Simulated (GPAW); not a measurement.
Records of electronic-structure calculations.

## 1T-NiSSe monolayer: work function by functional and basis

The cell holds 3 atoms: 1 Se, 1 Ni and 1 S. Its edges and angles: a = 3.447 Å, b = 3.447 Å, c = 16.422 Å, α = 90.0°, β = 90.0°, γ = 120.0°. Vacuum lies along c.

```
method                              : GPAW, PAW setups; slab in vacuum (and 2 further levels or steps)
program                             : GPAW 26.7.0
settings of one run                 : mode pw, cutoff 400 eV, PBE, k mesh (9, 9), fermi-dirac smearing, smearing width 0.05 eV, nbands 160, dipole on, probe 4.8 Å, vac 7 Å
cost                                : 9 runs, 6.8 min in all on 1 thread of Arm Neoverse V2, shared host (the runs of this entry)
notes                               : This run has no spin polarisation, although Ni can carry a moment. The relaxation of atoms and cell ran in a fully periodic cell without the dipole layer, so the atoms of this polar layer felt a small spurious field. The runs had no spin polarisation, so a magnetic state, which thin layers of d-metal atoms can have, wasn’t tested. The layer’s cell and atoms come from the relaxation; spin-orbit coupling and temperature are left out.
work function, upper and lower face : 5.623 and 4.891 eV
dipole along the normal             : -0.0416 e Å
```

With plane waves and PBE the work function is 5.62 eV on the upper face and 4.89 eV on the lower. The two faces differ by 0.73 eV, the step that the slab's dipole makes (e p/(ε0 A) gives 0.73 eV), so the dipole layer is needed.

[Logs are printed without paths, hosts, clocks, repeated set-up lines and the standing remarks that a program may print on its own settings, such as how far it seeks lower states.]

[Hosts, paths, dates, database ids (printed as entryN), source tags and the programs' standing remarks are cut or masked in the printed files.]
